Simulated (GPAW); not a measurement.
# Cl-SnSn-Cl chair monolayer: work function by functional and basis, part 2 of 2

Wanted: work functions and dipole of Cl-SnSn-Cl chair monolayer, with the cost of each level.

GPAW 26.7.0; GPAW, PAW setups; layer in a repeated cell with vacuum, relaxation of atoms and in-plane cell (the session's first sound run).

So far, upper work function (eV): step 3 (plane waves, PBE) 6.39; step 6 (self-consistent run: xc = "vdW-DF2", GPAW, PAW setups, GPAW) 6.69; step 7 (self-consistent run: xc = "RPBE") 6.35; step 8 (OptPBE vdW: xc = "optPBE-vdW", GPAW, PAW setups, GPAW) 6.56; step 9 (real-space grid: mode = "fd", PBE, GPAW) 6.39.

### 10. Atomic orbitals: mode = "lcao"

Atom-centred orbitals end a few angstrom from the surface, which tests how much the density's tail matters.

The input, run.py:

```python
import json
import numpy as np
from ase import Atoms
from gpaw import GPAW

slab = Atoms(
    ['Cl', 'Sn', 'Sn', 'Cl'],
    positions=[
        [2.45986, 1.42020, 7.00000],
        [2.45986, 1.42020, 9.37320],
        [0.00000, 2.84040, 10.04461],
        [0.00000, 2.84040, 12.41781]],
    cell=[[4.91972, -0.0, 0.0], [-2.45986, 4.2606, 0.0], [0.0, 0.0, 19.4178]],
    pbc=[True, True, False])

slab.calc = GPAW(mode='lcao', basis='dzp', h=0.18, xc='PBE', kpts={'size': (9, 9, 1), 'gamma': True},
                 occupations={'name': 'fermi-dirac', 'width': 0.05}, nbands='120%',
                 convergence={'density': 1e-05}, maxiter=200,
                 poissonsolver={'dipolelayer': 'xy'},
                 symmetry={'tolerance': 1e-3}, txt='slab.txt')
result = {}
energy = slab.get_potential_energy()
fermi = slab.calc.get_fermi_level()
v = slab.calc.get_electrostatic_potential().mean((0, 1)) - fermi
n = slab.calc.get_pseudo_density().mean((0, 1))
L = slab.cell[2, 2]
z = np.arange(len(v)) * L / len(v)
low, high = slab.positions[:, 2].min(), slab.positions[:, 2].max()
below, above = np.interp([low - 4.8, high + 4.8], z, v)
slopes = [np.interp(x, z, np.gradient(v, z)) for x in (low - 4.8, high + 4.8)]
eps = np.array([[slab.calc.get_eigenvalues(k, s) for k in range(len(slab.calc.get_ibz_k_points()))]
                for s in range(slab.calc.get_number_of_spins())]) - fermi
top, bottom = eps[eps < 0].max(), eps[eps > 0].min()
dipole = slab.get_dipole_moment()[2]
print(f'energy {energy:.4f} eV, Fermi level {fermi:.4f} eV, dipole {dipole:.5f} e A')
print(f'potential 4.8 A off the faces, from the Fermi level: lower {below:.4f} eV, upper {above:.4f} eV')
print(f'slope of the potential there: lower {slopes[0]:.5f}, upper {slopes[1]:.5f} eV/A')
print(f'nearest levels on the mesh: {top:.4f} and {bottom:.4f} eV')
print('magnetic moment', round(slab.get_magnetic_moment(), 3))
result.update(energy=energy, fermi=fermi, dipole=dipole, below=below, above=above, slopes=slopes, edges=[top, bottom],
              z=z.tolist(), v=v.tolist(), n=n.tolist(), positions=slab.positions.tolist(),
              forces=slab.get_forces(apply_constraint=False).tolist(), moments=slab.get_magnetic_moments().tolist())
json.dump(result, open('result.json', 'w'))
```

On the command line:

```bash
$ OMP_NUM_THREADS=1 OPENBLAS_NUM_THREADS=1 python run.py
```

The job ended after 22 s (1 thread of Arm Neoverse V2, shared host; peak memory 0.33 GiB).

This step gave:

* levels nearest the Fermi level on the mesh: -0.02769, 0.7163 eV from the Fermi level
* upper work function: 6.045 eV
* lower work function: 6.047 eV

Table of electrostatic potential energy of an electron (without an applied field's), less the Fermi level, planar mean by z:

z (Å), electrostatic potential energy of an electron (without an applied field's), less the Fermi level, planar mean (eV) and a bar from the least value:
```
      0.0        6.0 ##############################
      0.5        6.0 ##############################
      1.0        6.0 ##############################
      1.5        6.0 ##############################
      2.0        6.0 ##############################
      2.5        6.0 ##############################
      3.0        6.0 ##############################
      3.5        6.0 ##############################
      4.0        6.0 ##############################
      4.5        6.0 ##############################
      5.0        6.0 ##############################
      5.5        6.0 ##############################
      6.0        5.5 #############################
      6.5        2.6 ########################
      7.0       -3.5 ##############
      7.5        1.9 #######################
      8.0        3.5 ##########################
      8.5        1.0 ######################
      9.0       -5.7 ###########
      9.5      -12.2 
     10.0      -11.7 #
     10.5       -4.3 #############
     11.0        1.6 #######################
     11.5        3.6 ##########################
     12.0        1.0 ######################
     12.5       -3.2 ###############
     13.0        3.5 ##########################
     13.5        5.7 #############################
     14.0        6.0 ##############################
     14.5        6.0 ##############################
     15.0        6.0 ##############################
     15.5        6.0 ##############################
     16.0        6.0 ##############################
     16.5        6.0 ##############################
     17.0        6.0 ##############################
     17.5        6.0 ##############################
     18.0        6.0 ##############################
     18.5        6.0 ##############################
     19.0        6.0 ##############################
```

The upper face's work function is 6.045 eV, against 6.395 eV in the first plane-wave PBE run at this geometry.

### 11. All levels side by side

Times are for 1 thread of Arm Neoverse V2, shared host. Results by setting:

```csv
no.,run,upper work function (eV),lower work function (eV),time,memory (GiB)
1,pw,6.395,6.396,65 s,0.29
2,revPBE,6.338,6.339,65 s,0.29
3,LDA,6.561,6.562,65 s,0.28
4,vdW DF2,6.690,6.691,77 s,0.55
5,RPBE,6.352,6.353,65 s,0.29
6,optPBE vdW,6.559,6.560,76 s,0.55
7,fd,6.395,6.396,4.3 min,1.0
8,lcao,6.045,6.047,22 s,0.33
```

### 12. Side by side

Results and costs are gathered.

This step: comparison of work functions, dipole and cost (GPAW 26.7.0).

Ladder, by row:

| step | code | work function, upper (eV) | work function, lower (eV) | dipole (e Å) | wall time (s) | peak memory (GiB) | threads |
| --- | --- | --- | --- | --- | --- | --- | --- |
| pw | GPAW | 6.395 | 6.396 | 2.23e-4 | 64.92 | 0.29 | 1 |
| revPBE | GPAW | 6.338 | 6.339 | 2.23e-4 | 65.09 | 0.29 | 1 |
| LDA | GPAW | 6.561 | 6.562 | 2.24e-4 | 65.1 | 0.28 | 1 |
| vdW-DF2 | GPAW | 6.69 | 6.691 | 2.23e-4 | 76.55 | 0.55 | 1 |
| RPBE | GPAW | 6.352 | 6.353 | 2.23e-4 | 64.62 | 0.29 | 1 |
| optPBE-vdW | GPAW | 6.559 | 6.56 | 2.23e-4 | 76.07 | 0.55 | 1 |
| fd | GPAW | 6.395 | 6.396 | 1.78e-4 | 257.1 | 1.01 | 1 |
| lcao | GPAW | 6.045 | 6.047 | 1.78e-4 | 22.04 | 0.33 | 1 |

### 13. A changed run

One more run, with changed settings.

This step: GPAW, PAW setups; slab in vacuum (GPAW 26.7.0).

Changes to run.py since step 10:

```diff
@@ -3,3 +3,3 @@
 from ase import Atoms
-from gpaw import GPAW
+from gpaw import GPAW, PW
 
@@ -15,5 +15,5 @@
 
-slab.calc = GPAW(mode='lcao', basis='dzp', h=0.18, xc='PBE', kpts={'size': (9, 9, 1), 'gamma': True},
-                 occupations={'name': 'fermi-dirac', 'width': 0.05}, nbands='120%',
-                 convergence={'density': 1e-05}, maxiter=200,
+slab.calc = GPAW(mode=PW(400), xc='PBE', kpts={'size': (1, 1, 1), 'gamma': True},
+                 occupations={'name': 'fermi-dirac', 'width': 0.05}, nbands='200%',
+                 convergence={'density': 1e-05}, maxiter=100,
                  poissonsolver={'dipolelayer': 'xy'},
```

It took 6 s on 1 thread; peak memory 0.21 GiB.

The run finished. A setting was moved off its sound value on purpose, so it serves as a test and not as the result.

The fault put into the input: one k-point (kpts = [1, 1]).

The two runs compared:

| quantity | this run | sound run | difference |
| --- | --- | --- | --- |
| upper work function (eV) | 5.8793 | 6.3949 | -0.516 |
| lower work function (eV) | 5.8806 | 6.3962 | -0.516 |

One result that differs is the upper work function, 5.88 eV against 6.39 eV.

### 14. What came out

```yaml
work_function_both_faces: 6.39 eV
dipole_along_the_normal: 2.2e-4 e Å, near the numerical noise
```

In words: With plane waves and PBE the work function is 6.39 eV on the upper face and 6.40 eV on the lower. Over the sound runs of the table the upper face's work function spans 6.045 (lcao) to 6.690 eV (vdW-DF2). Atomic orbitals miss the plane-wave value by -0.35 eV, since they describe the tail of the density in the vacuum poorly. The starting lattice was a guess from atomic radii; the relaxation moved it by 7 %. The small printed dipole stands for a step of -1.9 meV from the lower to the upper face, and the probes find -1.2 meV; values this small are near the numerical noise of both. A level lies at the Fermi level, so the layer came out without a gap at this level of theory, however far the next level lies. The layer's cell and atoms come from the relaxation; spin-orbit coupling and temperature are left out.

[Logs are printed without paths, hosts, clocks, repeated set-up lines and the standing remarks that a program may print on its own settings, such as how far it seeks lower states.]

[Hosts, paths, dates, database ids (printed as entryN), source tags and the programs' standing remarks are cut or masked in the printed files.]
